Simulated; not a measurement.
# CdF2 (model cell, started as CdI2 type): phonons and vibrational spectra, part 2 of 2

Aim: the vibrations of CdF2 (model cell, started as CdI2 type), their spectra, and whether the structure is stable.

DFT LDA, scalar-relativistic, plane waves, PAW.

So far. Step 4 (Relaxing to small forces for the phonons): The largest force component left is 0.040 meV/Å and the pressure is 0.002 GPa, within the tolerances set. The cell now holds 13.45 Å³/atom. Step 5 (Zone-centre response): Before it was imposed, the acoustic sum rule was missed by 4.1e-5 eV/Å² and the charge sum rule by 3.7e-5 e. Small misses are needed for a sound result but don't prove that mesh and cutoff are converged. The relaxed cell has a = 3.454, c = 3.904 Å (conventional setting).

The structure was built from a prototype and need not be the compound's stable phase.

### 6. Phonons on a q mesh

Stability and thermal properties need the whole zone. Linear response on a 3×3×4 q mesh gives force constants as far as a supercell of that size would, and the tensors from the zone-centre run are typed in so that the long-range dipole term is interpolated apart.

The input, input.yaml:

```yaml
crystal:
  lattice:
    - [3.4541893859, 0.0, 0.0]
    - [-1.7270946929, 2.9914157577, 0.0]
    - [0.0, 0.0, 3.9035812096]
  atoms:
    - { symbol: Cd, position: [0.0, 0.0, 0.0] }
    - { symbol: F, position: [0.3333333333, 0.6666666667, 0.246741678] }
    - { symbol: F, position: [0.6666666667, 0.3333333333, 0.753258322] }
kpoints:
  mp_grid: { grid: [9, 9, 8] }
hamiltonian:
  xc: lda
scf:
  occupations: { method: fixed }
output:
  eigenvalues: true
phonons:
  method: dfpt
  qmesh: [3, 3, 4]
  temperatures: { t_max: 1000, t_step: 50 }
  qpath:
    path:
      - [[0.0, 0.0, 0.0], [0.5, 0.0, 0.0], [0.33333333, 0.33333333, 0.0], [0.0, 0.0, 0.0], [0.0, 0.0, 0.5], [0.5, 0.0, 0.5], [0.33333333, 0.33333333, 0.5], [0.0, 0.0, 0.5]]
      - [[0.5, 0.0, 0.5], [0.5, 0.0, 0.0]]
      - [[0.33333333, 0.33333333, 0.5], [0.33333333, 0.33333333, 0.0]]
    npoints: 10
  non_analytic_term:
    high_frequency_dielectric_tensor: [[2.9854, 0.0, 0.0], [0.0, 2.9854, 0.0], [0.0, 0.0, 2.5026]]
    born_effective_charges:
      - { species: Cd, tensor: [[2.5739, 0.0, 0.0], [0.0, 2.5739, 0.0], [0.0, 0.0, 1.7436]] }
      - { species: F, tensor: [[-1.287, 0.0, 0.0], [0.0, -1.287, 0.0], [0.0, 0.0, -0.8718]] }
      - { species: F, tensor: [[-1.287, 0.0, 0.0], [0.0, -1.287, 0.0], [0.0, 0.0, -0.8718]] }
    source: "zone-centre run at this cell"
```

On the command line:

```
$ dft run input.yaml --threads 4 --pin off --max-ram 7168MiB --backend cpu --events-out ev --progress --plain --runs-dir out
```

It took 3.8 min on 4 threads of Arm Neoverse V2, shared host; peak memory 1.4 GiB; 15 min of CPU time.

This step gave:

| Quantity | Value |
| --- | --- |
| sum-rule residual before enforcement | 4.30e-5 eV/Å² |
| lowest frequency on the path | -40.85 cm⁻¹ |
| highest frequency on the path or at a solved wavevector | 424.3 cm⁻¹ |
| lowest mode on the q mesh (acoustic modes at Γ apart) | -40.85 cm⁻¹ |

Frequencies (cm⁻¹) solved at each irreducible wavevector; negative means imaginary. Frequencies by wavevector, by row:

| q in reciprocal lattice units | star | mode 1 | mode 2 | mode 3 | mode 4 | mode 5 | mode 6 | mode 7 | mode 8 | mode 9 |
| --- | --- | --- | --- | --- | --- | --- | --- | --- | --- | --- |
| 0 0 0 | 1 | 0 | 0 | 0 | 220.9 | 275.7 | 275.7 | 291.1 | 291.1 | 321.7 |
| 0 0 0.25 | 2 | 24.5 | 24.5 | 40.1 | 264.2 | 264.2 | 299.7 | 299.7 | 311 | 327.6 |
| 0 0 -0.5 | 1 | 35.2 | 35.2 | 56.9 | 256.3 | 256.3 | 304.7 | 304.7 | 307.2 | 330.4 |
| 0 0.3333 0 | 6 | 15.9 | 84.2 | 146.1 | 223.1 | 227.3 | 301.3 | 322 | 342.6 | 405.4 |
| 0 0.3333 0.25 | 6 | 20.5 | 72.8 | 138.6 | 237.3 | 242.6 | 304.1 | 319.8 | 333.4 | 389.6 |
| 0 0.3333 -0.5 | 6 | 49 | 76.3 | 134.8 | 245.6 | 249.7 | 261.9 | 330.7 | 340.6 | 383.4 |
| 0 0.3333 -0.25 | 6 | 48.5 | 87.7 | 143.2 | 220.9 | 225.4 | 282.6 | 334.8 | 340.6 | 398.5 |
| 0.3333 0.3333 0 | 2 | -40.9 | 143.5 | 143.5 | 262.8 | 262.8 | 273.7 | 330.5 | 330.5 | 398.8 |
| 0.3333 0.3333 0.25 | 4 | 39.9 | 145 | 145 | 230.7 | 230.7 | 284.4 | 346.1 | 346.1 | 389.4 |
| 0.3333 0.3333 -0.5 | 2 | 68.9 | 149.8 | 149.8 | 200.2 | 200.2 | 297.8 | 355.9 | 355.9 | 377.7 |

Interpolated from a 3×3×4 q mesh, with the LO-TO term (at Γ the limit along the path; where Γ stands inside the path, tables give the limit on arrival). The phonon branches at the labelled points (cm⁻¹):

| point | branch 1 | branch 2 | branch 3 | branch 4 | branch 5 | branch 6 | branch 7 | branch 8 | branch 9 |
| --- | --- | --- | --- | --- | --- | --- | --- | --- | --- |
| Γ | 0 | 0 | 0 | 221 | 276 | 276 | 291 | 322 | 424 |
| halfway | 17 | 66 | 122 | 222 | 234 | 294 | 320 | 332 | 413 |
| M | 9 | 102 | 163 | 213 | 235 | 306 | 330 | 352 | 395 |
| halfway | -31 | 118 | 158 | 239 | 243 | 294 | 327 | 344 | 398 |
| K | -41 | 144 | 144 | 263 | 263 | 274 | 330 | 330 | 399 |
| halfway | -18 | 84 | 131 | 220 | 257 | 276 | 319 | 339 | 410 |
| Γ | 0 | 0 | 0 | 221 | 276 | 276 | 291 | 322 | 424 |
| halfway | 24 | 24 | 40 | 264 | 264 | 300 | 300 | 311 | 328 |
| A | 35 | 35 | 57 | 256 | 256 | 305 | 305 | 307 | 330 |
| halfway | 45 | 63 | 112 | 248 | 250 | 278 | 324 | 329 | 372 |
| L | 58 | 90 | 160 | 238 | 244 | 252 | 337 | 354 | 389 |
| halfway | 62 | 115 | 156 | 218 | 220 | 282 | 348 | 353 | 384 |
| H | 69 | 150 | 150 | 200 | 200 | 298 | 356 | 356 | 378 |
| halfway | 41 | 83 | 119 | 229 | 263 | 278 | 311 | 351 | 373 |
| A | 35 | 35 | 57 | 256 | 256 | 305 | 305 | 307 | 330 |
| jump to L | 58 | 90 | 160 | 238 | 244 | 252 | 337 | 354 | 389 |
| halfway | 38 | 96 | 161 | 228 | 228 | 288 | 340 | 345 | 394 |
| M | 9 | 102 | 163 | 213 | 235 | 306 | 330 | 352 | 395 |
| jump to H | 69 | 150 | 150 | 200 | 200 | 298 | 356 | 356 | 378 |
| halfway | 40 | 145 | 145 | 231 | 231 | 284 | 346 | 346 | 389 |
| K | -41 | 144 | 144 | 263 | 263 | 274 | 330 | 330 | 399 |

Tetrahedra on a 21×21×16 mesh, mean over bins of 5 cm-1. Interpolated from a 3×3×4 q mesh. Table of phonon density of states by wavenumber; read off at these points:

| wavenumber (cm⁻¹) | phonon density of states (1/cm⁻¹/cell) |
| --- | --- |
| -42 | 4.0e-5 |
| -28 | 0.00416 |
| -12 | 0.0038 |
| 8 | 0.0073 |
| 22 | 0.0128 |
| 38 | 0.0249 |
| 52 | 0.0256 |
| 68 | 0.0112 |
| 88 | 0.0166 |
| 102 | 0.0204 |
| 118 | 0.0155 |
| 132 | 0.0151 |
| 148 | 0.0214 |
| 152 | 0.0397 |
| 168 | 0 |
| 182 | 0 |
| 198 | 0 |
| 212 | 0.0137 |
| 222 | 0.0538 |
| 232 | 0.0377 |
| 248 | 0.0315 |
| 262 | 0.0317 |
| 278 | 0.0508 |
| 292 | 0.0232 |
| 312 | 0.0179 |
| 322 | 0.0469 |
| 328 | 0.0457 |
| 342 | 0.0469 |
| 348 | 0.0635 |
| 358 | 0.0177 |
| 372 | 0.0055 |
| 392 | 0.0332 |
| 408 | 0.00943 |
| 422 | 2.9e-4 |

The partial phonon density of states has structure finer than the step of the table below, so its rows give means over 10 cm⁻¹, whole bins alone (the curve runs from -50.5 to 446 cm⁻¹). Peaks (cm⁻¹: height): Cd -19.2: 0.005, 43.3: 0.0229, 99.5: 0.0171, 152.7: 0.0234, 346.5: 0.00612; F 152.7: 0.00944, 221.4: 0.0421, 277.7: 0.0366, 346.5: 0.0483, 393.4: 0.0335.

Phonopy on the run's constants, 19x19x15 mesh, Gaussian sigma 3.5 cm-1. Interpolated from a 3×3×4 q mesh. Table of partial phonon density of states by wavenumber; means over each step; values in 1/cm⁻¹/cell:

| wavenumber (cm⁻¹) | Cd | F |
| --- | --- | --- |
| -40 | 0.00126 | 1.3e-4 |
| -30 | 0.00334 | 3.6e-4 |
| -20 | 0.00463 | 5.4e-4 |
| -10 | 0.00364 | 4.8e-4 |
| 0 | 0.00212 | 3.6e-4 |
| 10 | 0.00668 | 0.00129 |
| 20 | 0.0105 | 0.00204 |
| 30 | 0.0146 | 0.00307 |
| 40 | 0.0208 | 0.00448 |
| 50 | 0.0212 | 0.00426 |
| 60 | 0.0152 | 0.00297 |
| 70 | 0.00963 | 0.00227 |
| 80 | 0.0107 | 0.00254 |
| 90 | 0.0151 | 0.00329 |
| 100 | 0.0165 | 0.00342 |
| 110 | 0.0139 | 0.00318 |
| 120 | 0.0120 | 0.00318 |
| 130 | 0.0114 | 0.00366 |
| 140 | 0.0119 | 0.00463 |
| 150 | 0.0197 | 0.00800 |
| 160 | 0.0138 | 0.00576 |
| 170 | 0.00102 | 4.4e-4 |
| 180 | 1.4e-6 | 0 |
| 190 | 2.6e-6 | 5.0e-5 |
| 200 | 2.0e-4 | 0.00206 |
| 210 | 0.00121 | 0.0119 |
| 220 | 0.00342 | 0.0364 |
| 230 | 0.00365 | 0.0366 |
| 240 | 0.00315 | 0.0339 |
| 250 | 0.00282 | 0.0296 |
| 260 | 0.00322 | 0.0275 |
| 270 | 0.00303 | 0.0218 |
| 280 | 0.00434 | 0.0340 |
| 290 | 0.00319 | 0.0234 |
| 300 | 0.00253 | 0.0152 |
| 310 | 0.00248 | 0.0166 |
| 320 | 0.00388 | 0.0342 |
| 330 | 0.00495 | 0.0366 |
| 340 | 0.00525 | 0.0399 |
| 350 | 0.00508 | 0.0407 |
| 360 | 0.00162 | 0.0128 |
| 370 | 5.8e-4 | 0.00504 |
| 380 | 9.5e-4 | 0.0174 |
| 390 | 0.00138 | 0.0311 |
| 400 | 0.00170 | 0.0240 |
| 410 | 0.00126 | 0.00729 |
| 420 | 4.2e-4 | 0.00159 |
| 430 | 3.7e-5 | 1.2e-4 |
| 440 | 0 | 0 |

Symmetry leaves 10 wavevectors to solve. The lowest mode among them, the acoustic zeros apart, lies at q = (0.333, 0.333, 0) and is imaginary, 40.9i cm⁻¹, so the energy falls along it.

### 7. Another isotope

An isotope changes the mass and not the force constants, so no new electronic calculation is needed; the shifts show which modes move this element.

The same force constants with the mass of Cd changed from 112.414 to 115.905 u (phonopy, no LO-TO term). Both lists are sorted by frequency; levels can cross, so a row need not hold one and the same mode. Modes under 3 cm⁻¹ are left out. Isotope shifts, by row:

| q | rank | natural mass (cm⁻¹) | changed mass (cm⁻¹) |
| --- | --- | --- | --- |
| 0 0 0 | 4 | 220.9 | 220.1 |
| 0 0 0 | 5 | 275.7 | 275.7 |
| 0 0 0 | 6 | 275.7 | 275.7 |
| 0 0 0 | 7 | 291.1 | 289.9 |
| 0 0 0 | 8 | 291.1 | 289.9 |
| 0 0 0 | 9 | 321.7 | 321.7 |
| 0 0 0.25 | 1 | 24.49 | 24.21 |
| 0 0 0.25 | 2 | 24.49 | 24.21 |
| 0 0 0.25 | 3 | 40.15 | 39.68 |
| 0 0 0.25 | 4 | 264.2 | 264.1 |
| 0 0 0.25 | 5 | 264.2 | 264.1 |
| 0 0 0.25 | 6 | 299.7 | 298.7 |
| 0 0 0.25 | 7 | 299.7 | 298.7 |
| 0 0 0.25 | 8 | 311 | 310.7 |
| 0 0 0.25 | 9 | 327.6 | 326.8 |
| 0 0 -0.5 | 1 | 35.23 | 34.81 |
| 0 0 -0.5 | 2 | 35.23 | 34.81 |
| 0 0 -0.5 | 3 | 56.88 | 56.2 |
| 0 0 -0.5 | 4 | 256.3 | 256.3 |
| 0 0 -0.5 | 5 | 256.3 | 256.3 |
| 0 0 -0.5 | 6 | 304.7 | 303.7 |
| 0 0 -0.5 | 7 | 304.7 | 303.7 |
| 0 0 -0.5 | 8 | 307.2 | 307.2 |
| 0 0 -0.5 | 9 | 330.4 | 329.4 |
| 0 0.3333 0 | 1 | 15.95 | 15.74 |
| 0 0.3333 0 | 2 | 84.22 | 83.17 |
| 0 0.3333 0 | 3 | 146.1 | 144.4 |
| 0 0.3333 0 | 4 | 223.1 | 223 |
| 0 0.3333 0 | 5 | 227.3 | 227.1 |
| 0 0.3333 0 | 6 | 301.3 | 300.9 |
| 0 0.3333 0 | 7 | 322 | 321.5 |
| 0 0.3333 0 | 8 | 342.6 | 341.9 |
| 0 0.3333 0 | 9 | 405.4 | 404.7 |

A mode of this element alone would shift by -1.52 %. The highest zone-centre frequency without the field goes from 321.7 to 321.7 cm⁻¹ (+0.0 %). The product of the frequency ratios over all optical modes at Γ is 0.989; the product rule, (m/m′)^(3k/2) (M′/M)^(3/2) with k = 1 such atoms and M the mass of the cell, gives 0.989.

### 8. Outcome

| Quantity | Value |
| --- | --- |
| space group after relaxation (within 0.01 Å) | P-3m1 |
| volume per atom | 13.4 Å³ |
| gap on the k-mesh | 2.80 eV |
| highest optical mode at the zone centre (no LO-TO term) | 322 cm⁻¹ |
| top of the zone-centre spectrum with the field | 424 cm⁻¹ |
| lowest optical zone-centre mode | 221 cm⁻¹ |
| mean high-frequency dielectric constant | 2.82 |
| mean static dielectric constant | 5.96 |
| largest Born charge (third of the trace) | 2.30 e |
| lowest mode on the q mesh (acoustic modes at Γ apart) | -40.9 cm⁻¹ |
| highest frequency on the path or at a solved wavevector | 424 cm⁻¹ |
| imaginary modes on the 3×3×4 q mesh | yes |

**Reading.** Modes are clearly imaginary (beyond 10i cm⁻¹) at 1 of the 10 irreducible wavevectors, most at q = (0.333, 0.333, 0) (40.9i cm⁻¹), so this structure is not a minimum of the energy. Without the field, the optical modes at Γ span 221 to 322 cm⁻¹. The highest mode in this list at Γ, 321.7 cm⁻¹, is mostly motion of F (100 % of the kinetic energy). With the macroscopic field of the longitudinal modes the top of the zone-centre spectrum lies at 424 cm⁻¹, against 322 cm⁻¹ without it. Lattice motion raises the mean dielectric constant from 2.824 to 5.956. The strongest infrared line is at 291 cm⁻¹. Averaged over orientations, the strongest Raman line at 532 nm and 300 K is at 322 cm⁻¹. The program warns that the interpolation holds no quadrupole term, so branches close to Γ can be off in this crystal. The starting cell was built on a prototype and not taken from a measurement, so the phase need not exist. These are harmonic frequencies at zero temperature: anharmonic shifts, linewidths and thermal expansion are left out.

[Logs are printed without paths, hosts, clocks, repeated set-up lines and the standing remarks that a program may print on its own settings, such as how far it seeks lower states.]

[Hosts, paths, dates, database ids (printed as entryN), source tags and the programs' standing remarks are cut or masked in the printed files.]
